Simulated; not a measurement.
# Scatterers in a linear C chain, part 5 of 5

Wanted: T(E), conductance and thermopower of the chain with each of a few defects.

DFT RPBE, plane waves, PAW; relaxation of a chain's period (the session's first sound run).

So far, transmission at the energy nearest the Fermi level, one spin: step 5 (the open system, 18 atoms, defect HH set into the chain) 0.0267; step 8 (the open system, 17 atoms, defect Li placed at the side, top site) 1.99; step 11 (transmission, 16 atoms, defect two C replaced by Sn, 3 periods apart) 2.00.

## 13. The same system on other settings: output.transmission.reduced_basis = false

This step: DFT RPBE, plane waves, PAW; transmission of a junction in a chain; changed: output.transmission.reduced_basis = false.

System of this step: linear C chain, HH set into the chain. The cell holds 18 atoms: 16 C and 2 H. Its edges and angles: a = 7.500 Å, b = 7.500 Å, c = 22.057 Å, α = 90.0°, β = 90.0°, γ = 90.0°. Regions: held atoms, 7 atoms (7 C); free atoms, 11 atoms (9 C and 2 H). Vacuum lies along a and b. The structure's axis is c.

The atoms of the transmission run (HH set into the chain) are kept and the input is varied, to see whether the result depends on it. The ELF is not written this time.

Input file input.yaml:

```yaml
crystal:
  lattice:
    - [7.5, 0.0, 0.0]
    - [0.0, 7.5, 0.0]
    - [0.0, 0.0, 22.0570434259]
  atoms:
    - { symbol: C, position: [0.5, 0.5, 0.0] }
    - { symbol: C, position: [0.5, 0.5, 0.058336364] }
    - { symbol: C, position: [0.5, 0.5, 0.116672728] }
    - { symbol: C, position: [0.5, 0.5, 0.175009092] }
    - { symbol: C, position: [0.5, 0.5, 0.230601476] }
    - { symbol: C, position: [0.5, 0.5, 0.2887771008] }
    - { symbol: C, position: [0.5, 0.5, 0.3440014763] }
    - { symbol: C, position: [0.5, 0.5, 0.4028740367] }
    - { symbol: C, position: [0.5, 0.5, 0.4573356261] }
    - { symbol: C, position: [0.5, 0.5, 0.5984360725] }
    - { symbol: C, position: [0.5, 0.5, 0.6529373757] }
    - { symbol: C, position: [0.5, 0.5, 0.711726624] }
    - { symbol: C, position: [0.5, 0.5, 0.7670830036] }
    - { symbol: C, position: [0.5, 0.5, 0.824990908] }
    - { symbol: C, position: [0.5, 0.5, 0.883327272] }
    - { symbol: C, position: [0.5, 0.5, 0.941663636] }
    - { symbol: H, position: [0.5, 0.5, 0.5034501977] }
    - { symbol: H, position: [0.5, 0.5, 0.5523246215] }
kpoints:
  mp_grid: { grid: [1, 1, 6] }
scf:
  occupations: { method: fermi_dirac, width: 0.05 }
hamiltonian:
  xc: rpbe
output:
  transmission:
    e_range: [-2, 2]
    de: 0.035
    kmesh: [1, 1]
    reduced_basis: false
    leads: [[15, 0]]
  dos: { projected: true, e_range: [-4, 3] }
  write_potential: true
  write_density: true
  volumetric_format: npy
```

Run with:

```console
$ dft run input.yaml --threads 4 --pin off --max-ram 8192MiB --backend cpu --events-out ev --progress --plain --runs-dir out
```

Numbers of over 12 decimals in the logs are rounded to 6 here.

The log of the run:

```text
[...]
Crystal: 18 atoms, lattice volume = 1240.709 Å³
Basis set: ecut = 420 eV, 24257 PW (Γ)
Bands: 51, of which v1, the nominal top of the filled ones, is band 33 counted from 1 (32 counted from 0)
Symmetry: 8 space group operations
[...]
k-points: 4 of 6 (time reversal used)
[...]
SCF iter   1: F=—  HF=-4051.547751 eV  |F-HF|=—  |Δ(HF+E_count)|=         —  Δρ=4.19e-3  dr2=2.52e-1  ethr=1.77e-3  ⟨swp⟩=13.2  Hψ=1452  notcnv=0  defer=20
[...]
SCF iter  12: F=-4051.465782 eV  HF=-4051.465782 eV  |F-HF|=3.51e-8  |Δ(HF+E_count)|=   2.29e-7  Δρ=1.45e-6  dr2=3.52e-8  ethr=1.52e-10  ⟨swp⟩=24.5  Hψ=1241  notcnv=0
SCF 1 converged in 12 iterations: F = -4051.465782 eV  dr2 = 3.52e-8
[...]
transmission: 6 of 30 steps passed
transmission: 10 of 30 steps passed
[...]
transmission: 30 of 30 steps passed
[...]
SCF converged after 12 iterations
Free energy (F): -4051.465782 eV
[...]
Internal energy: -4051.465775 eV  (E = F + TS)
E sigma→0 (E₀):  -4051.465779 eV
Entropy (-TS):   -0.000007 eV (-0.000 meV/atom)
Fermi energy:    -3.640110 eV
[...]
--- Band table (eV) ---
  k-point 0: bands = [... 29 lower, -5.5424, -5.5424, -4.2861, -4.2861, -3.0042, -3.0042, -1.3622, -1.3622, ... 14 higher]
  k-point 1: bands = [... 29 lower, -5.5240, -5.5240, -4.3082, -4.3082, -2.9731, -2.9731, -1.4229, -1.4229, ... 14 higher]
  k-point 2: bands = [... 29 lower, -5.4873, -5.4873, -4.3519, -4.3519, -2.9093, -2.9093, -1.5339, -1.5339, ... 14 higher]
  k-point 3: bands = [... 29 lower, -5.4689, -5.4689, -4.3735, -4.3735, -2.8763, -2.8763, -1.5865, -1.5865, ... 14 higher]
--- Transmission ---
  basis      : 497 plane waves across, 30 finite elements along
  points     : 1, standing for a mesh of 1 x 1
[...]
filled         : 38.7 meV under the level at which it is neutral
    channels       : 2.000000e0 a spin
[...]
junction   : crystal 0 to crystal 0, -0.11 to 20.66 Å
    transmission   : 2.667060e-2 a spin
    conductance    : 3.6816e12 S/m² at 300 K (3.6825e12 on every other energy)
[...]
resistance     : 2.6799e-1 Ω µm² beyond half of each lead's own
```

Elapsed: 2.4 min, on 4 threads of AMD EPYC 9R14 (Zen 4), shared host; peak memory 3 GiB; 9.2 min of CPU time.

This step gave:

* transmission at the energy nearest the Fermi level, one spin: 0.02667
* step of the lead's Hamiltonian: 5.8 meV
* conductance of the junction: 0.02673 G₀

The transmission, one spin by energy, zero at the Fermi level:

```tsv
energy (eV)	transmission, one spin
-2.000	0.0264
-1.895	0.0255
-1.790	0.0247
-1.685	0.0239
-1.615	0.0234
-1.510	0.0228
-1.405	0.0223
-1.300	0.0220
-1.195	0.0218
-1.090	0.0217
-0.985	0.0218
-0.915	0.0219
-0.810	0.0221
-0.705	0.0224
-0.600	0.0228
-0.495	0.0233
-0.390	0.0239
-0.285	0.0245
-0.215	0.0250
-0.110	0.0258
-0.005	0.0267
0.100	0.0277
0.205	0.0288
0.310	0.0301
0.415	0.0316
0.485	0.0327
0.590	0.0345
0.695	0.0366
0.800	0.0390
0.905	0.0418
1.010	0.0449
1.115	0.0485
1.185	0.0512
1.290	0.0558
1.395	0.0610
1.500	0.0669
1.605	0.0737
1.710	0.0813
1.815	0.0898
1.885	0.0961
```

The open channels of the lead, one spin stays at 2 for energy from -2 to 1.99 eV.

It took 2.4 min against 15 s for the run it varies, and the conductance is 0.0267 G₀ against 0.0267 G₀.

The transmission at the energy nearest the Fermi level, one spin, channels at the energy nearest the Fermi level, one spin, step of the lead's Hamiltonian and conductance of the junction stay within 0.2 % plus 0.001 of the run it varies.

## 14. What came out

| Quantity | Value |
| --- | --- |
| conductance of the perfect wire | 2.00 G₀ |
| conductance, HH set into the chain | 0.0267 G₀ |
| thermopower, HH set into the chain | -2.50 μV/K |
| conductance, Li placed at the side, top site | 1.99 G₀ |
| thermopower, Li placed at the side, top site | -0.00905 μV/K |
| conductance, two C replaced by Sn, 3 periods apart | 2.00 G₀ |
| thermopower, two C replaced by Sn, 3 periods apart | -0.0140 μV/K |

The lowest conductance comes with HH set into the chain (0.0267 G₀) and the highest with two C replaced by Sn, 3 periods apart (2.00 G₀). With HH set into the chain, 1 % of the conductance of that run's own lead (2.00 G₀) is left, so it blocks most of the current. With Li placed at the side, top site, 100 % of the conductance of that run's own lead (2.00 G₀) is left, so it scatters little at the Fermi level. With two C replaced by Sn, 3 periods apart, 100 % of the conductance of that run's own lead (2.00 G₀) is left, so it scatters little at the Fermi level. Transport is coherent and elastic here: the atoms are frozen, so scattering by vibrations plays no part. Adsorbates are named by the site where they were placed; the distances after each relaxation show where they ended. The free region is short: held atoms still bear up to 4.7 eV/Å after a relaxation, and in that cell it isn't centred on the defect. In 2 runs the program finds the step of the lead's Hamiltonian too large, so longer leads may change the transmission. A cell with an odd number of electrons ran without spin; a level of the scatterer near the Fermi level could split if spin were allowed. The lead's cell of one atom keeps the chain straight and evenly spaced; a zigzag or dimerised form may lie lower.

[Logs are printed without paths, hosts, clocks, repeated set-up lines and the standing remarks that a program may print on its own settings, such as how far it seeks lower states.]

[Hosts, paths, dates, database ids (printed as entryN), source tags and the programs' standing remarks are cut or masked in the printed files.]
